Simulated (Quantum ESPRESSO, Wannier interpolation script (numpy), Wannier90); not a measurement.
# 2H MoBrI monolayer: intrinsic Hall effects, part 2 of 3

Wanted: a Wannier model of 2H MoBrI monolayer with spin–orbit coupling, checked against the run, and its Hall response.

Quantum ESPRESSO and Wannier90; PBE, plane waves, spinors with spin–orbit coupling; Wannier interpolation.

So far. Step 3 (Relaxation): Over 5 geometries the lattice constant goes from 3.677 to 3.679 Å and the thickness between the outer atoms from 3.52 to 3.52 Å; the total force ends at 0.0079 eV/Å. Step 4 (Self-consistent run): The run ends ferromagnetic, in the typed pattern.

## (8) Wannier90

Level of this step: PBE plane-wave DFT on spinors with spin-orbit coupling, PseudoDojo norm-conserving fully relativistic potentials; Wannier functions (Wannier90).

The subspace is chosen for smoothness across the zone with the frozen states kept; with no localisation steps the functions are the projections of the trial orbitals on that subspace.

w.win reads:

```
num_wann = 28
num_bands = 94
exclude_bands = 1-8
dis_win_max = 19.05
dis_froz_max = 4.62
dis_num_iter = 100
dis_conv_tol = 1e-7
dis_mix_ratio = 0.8
num_iter = 0
conv_tol = 1e-6
conv_window = 4
num_print_cycles = 50
guiding_centres = true
spinors = true
spn_formatted = true
write_u_matrices = true
begin projections
f=0.000000,0.000000,0.501337:s;d
f=0.333333,0.666667,0.604763:s;p
f=0.333333,0.666667,0.393900:s;p
end projections
begin unit_cell_cart
ang
 3.67882828 0.00000000 0.00000000
 -1.83941414 3.18595874 0.00000000
 0.00000000 0.00000000 16.67000000
end unit_cell_cart
begin atoms_frac
Mo 0.00000000 0.00000000 0.50133670
Br 0.33333333 0.66666667 0.60476283
I 0.33333333 0.66666667 0.39390047
end atoms_frac
mp_grid = 4 4 1
begin kpoints
 0.0000000000 0.0000000000 0.0000000000
 0.0000000000 0.2500000000 0.0000000000
 0.0000000000 0.5000000000 0.0000000000
 ... (the rest of the uniform mesh)
end kpoints
```

Run with:

```bash
> OMP_NUM_THREADS=1 mpirun -n 4 wannier90.x w > wannier90.out
```

The program printed:

```text
[excerpt: banners, tables of k-points and intermediate centres left out]
                                    SYSTEM
                                    ------
                              Lattice Vectors (Ang)
                    a_1     3.678828   0.000000   0.000000
                    a_2    -1.839414   3.185959   0.000000
                    a_3     0.000000   0.000000  16.670000
                   Unit Cell Volume:     195.38232  (Ang^3)
                        Reciprocal-Space Vectors (Ang^-1)
                    b_1     1.707931   0.986074  -0.000000
                    b_2     0.000000   1.972149   0.000000
                    b_3     0.000000  -0.000000   0.376916
 *----------------------------------------------------------------------------*
 |   Site       Fractional Coordinate          Cartesian Coordinate (Ang)     |
 +----------------------------------------------------------------------------+
 | mo   1   0.00000   0.00000   0.50134   |    0.00000   0.00000   8.35728    |
 | br   1   0.33333   0.66667   0.60476   |   -0.00000   2.12397  10.08140    |
 | i    1   0.33333   0.66667   0.39390   |   -0.00000   2.12397   6.56632    |
 *----------------------------------------------------------------------------*
                                ------------
[... cut ...]
  WF centre and spread   10  ( -0.000000, -0.104370,  8.325479 )     1.78922807
  WF centre and spread   11  (  0.000000,  0.071028,  8.336769 )     1.44952621
  WF centre and spread   12  ( -0.000000,  0.104766,  8.325480 )     1.78930831
  WF centre and spread   13  ( -0.000017,  2.123982, 10.071654 )     0.98613117
  WF centre and spread   14  ( -0.000017,  2.123982, 10.070052 )     1.00365471
  WF centre and spread   15  ( -0.000000,  2.123973, 10.037034 )     1.82318585
  WF centre and spread   16  ( -0.000001,  2.123973, 10.046055 )     1.83323015
  WF centre and spread   17  (  0.000017,  2.151692, 10.030677 )     1.69376369
  WF centre and spread   18  (  0.000016,  2.158778, 10.017971 )     1.68770585
  WF centre and spread   19  ( -0.000000,  2.094925, 10.030677 )     1.69378697
  WF centre and spread   20  ( -0.000000,  2.087477, 10.017972 )     1.68774540
  WF centre and spread   21  ( -0.000017,  2.123982,  6.577319 )     1.30165490
  WF centre and spread   22  ( -0.000017,  2.123982,  6.574521 )     1.28195551
  WF centre and spread   23  ( -0.000003,  2.123974,  6.566699 )     2.22680146
  WF centre and spread   24  ( -0.000004,  2.123975,  6.559561 )     2.27119964
  WF centre and spread   25  (  0.000016,  2.078850,  6.484213 )     1.90092200
  WF centre and spread   26  (  0.000010,  2.042039,  6.485385 )     1.80368071
  WF centre and spread   27  ( -0.000001,  2.171421,  6.484217 )     1.90097756
  WF centre and spread   28  ( -0.000004,  2.209877,  6.485383 )     1.80383088
  Sum of centres and spreads ( -0.000082, 33.987488,230.670759 )    50.34837746
         Spreads (Ang^2)       Omega I      =    37.055837612
        ================       Omega D      =     0.338241669
                               Omega OD     =    12.954298333
    Final Spread (Ang^2)       Omega Total  =    50.348377614
 Writing checkpoint file w.chk... done
 *---------------------------------------------------------------------------*
 |                               PLOTTING                                    |
 *---------------------------------------------------------------------------*
 *===========================================================================*
 *===========================================================================*
 All done: wannier90 exiting
```

Wannier90's subspace iteration was stopped at its cap, which is common practice; the check of the interpolation is the first test of the model.

Numbers from this step:

| Quantity | Value |
| --- | --- |
| gauge-invariant spread | 37.06 Å² |
| diagonal spread | 0.3382 Å² |
| off-diagonal spread | 12.95 Å² |
| total spread | 50.35 Å² |

## (9) Check of the interpolation

Before any sum the model is held against the path.

w.win reads:

```
(the same file with)
geninterp = true
```

Run with:

```bash
> OMP_NUM_THREADS=1 postw90.x w > geninterp.out
```

The program printed:

```text
[excerpt: banners, tables of k-points and intermediate centres left out]
                                    SYSTEM
                                    ------
                              Lattice Vectors (Ang)
                    a_1     3.678828   0.000000   0.000000
                    a_2    -1.839414   3.185959   0.000000
                    a_3     0.000000   0.000000  16.670000
                   Unit Cell Volume:     195.38232  (Ang^3)
                        Reciprocal-Space Vectors (Ang^-1)
                    b_1     1.707931   0.986074  -0.000000
                    b_2     0.000000   1.972149   0.000000
                    b_3     0.000000  -0.000000   0.376916
 *----------------------------------------------------------------------------*
 |   Site       Fractional Coordinate          Cartesian Coordinate (Ang)     |
 +----------------------------------------------------------------------------+
 | mo   1   0.00000   0.00000   0.50134   |    0.00000   0.00000   8.35728    |
 | br   1   0.33333   0.66667   0.60476   |   -0.00000   2.12397  10.08140    |
 | i    1   0.33333   0.66667   0.39390   |   -0.00000   2.12397   6.56632    |
 *----------------------------------------------------------------------------*
 *-------------------------------- POSTW90 -----------------------------------*
 |  Number of Wannier Functions               :                28             |
 |  Number of electrons per state             :                 1             |
 |  Scissor shift applied to conduction bands :             0.000             |
 |  Number of valence bands                   :       not defined             |
 |  Fermi energy (eV)                         :             0.000             |
 |  Output verbosity (1=low, 5=high)          :                 1             |
[... cut ...]
 *----------------------------------------------------------------------------*
 *----------------------------------------------------------------------------*
 *------------------------Generic Band Interpolation--------------------------*
 |  Compute Properties at given k-points      :                 T             |
 |  Calculate band gradients                  :                 F             |
 |  Write data into a single file             :                 T             |
 *----------------------------------------------------------------------------*
 *---------------------------------- K-MESH ----------------------------------*
 +----------------------------------------------------------------------------+
 |                    Distance to Nearest-Neighbour Shells                    |
 |                    ------------------------------------                    |
 |          Shell             Distance (Ang^-1)          Multiplicity         |
 |          -----             -----------------          ------------         |
 +----------------------------------------------------------------------------+
 | The b-vectors are chosen automatically                                     |
 | The following shells are used:                       1,  2                 |
 +----------------------------------------------------------------------------+
 |                        Shell   # Nearest-Neighbours                        |
 |                        -----   --------------------                        |
 |                          1               2                                 |
 |                          2               6                                 |
 +----------------------------------------------------------------------------+
 | Completeness relation is fully satisfied [Eq. (B1), PRB 56, 12847 (1997)]  |
 +----------------------------------------------------------------------------+
 |                  b_k Vectors (Ang^-1) and Weights (Ang^2)                  |
 |                  ----------------------------------------                  |
 |            No.         b_k(x)      b_k(y)      b_k(z)        w_b           |
 |            ---        --------------------------------     --------        |
 +----------------------------------------------------------------------------+
 |                           b_k Directions (Ang^-1)                          |
 |                           -----------------------                          |
 |            No.           x           y           z                         |
 |            ---        --------------------------------                     |
 +----------------------------------------------------------------------------+
 Reading restart information from file w.chk :
 written on   at 00:38:04 ... done
 *---------------------------------------------------------------------------*
 |                      Generic Band Interpolation routines                  |
 *---------------------------------------------------------------------------*
 |                                All done.                                  |
 *---------------------------------------------------------------------------*
 *===========================================================================*
 *===========================================================================*
 All done: postw90 exiting
```

Wannier model against the run's bands. Electronic bands along the path, in eV, zero at the Fermi level; # counts the bands kept:

```
  point    #11    #12    #13    #14   #15   #16   #17   #18
      Γ  -1.79  -0.72  -0.45  -0.34  0.04  0.42  0.45  0.60
halfway  -2.13  -1.04  -0.39  -0.35  0.01  0.58  0.66  0.80
      M  -2.17  -1.26  -0.25  -0.08  0.74  0.91  1.21  1.28
halfway  -1.83  -0.86  -0.41   0.07  0.57  0.91  1.02  1.30
      K  -1.36  -0.76  -0.39   0.25  0.41  0.64  1.09  1.14
halfway  -2.11  -1.06  -0.47  -0.25  0.06  0.58  0.69  0.72
      Γ  -1.79  -0.72  -0.45  -0.34  0.04  0.42  0.45  0.60
```

The same for DFT:

```csv
point,#11,#12,#13,#14,#15,#16,#17,#18
Γ,-1.79,-0.72,-0.45,-0.34,0.04,0.42,0.45,0.60
M,-2.17,-1.26,-0.25,-0.08,0.74,0.91,1.21,1.28
K,-1.43,-0.79,-0.46,0.31,0.34,0.63,1.07,1.20
Γ,-1.79,-0.72,-0.45,-0.34,0.04,0.42,0.45,0.60
```

This step gave:

* miss along the path near the Fermi energy, r.m.s.: 0.0274 eV
* miss along the path near the Fermi energy, largest: 0.0957 eV

(Continued in part 3 of 3.)

[Logs and program files are shortened in this print: banners, set-up blocks, solver, clock and traceback lines can be left out without a mark of their own.]

[Logs are printed without paths, hosts, clocks, repeated set-up lines and the standing remarks that a program may print on its own settings, such as how far it seeks lower states.]

[Hosts, paths, dates, database ids (printed as entryN), source tags and the programs' standing remarks are cut or masked in the printed files.]

[Where a cell is said to come from a database of computed structures, the database is the Materials Project.]

[Lattice constants of own cells that a recipe calls measured were typed without a cited source.]

[This study's Quantum ESPRESSO runs used version 7.5.]
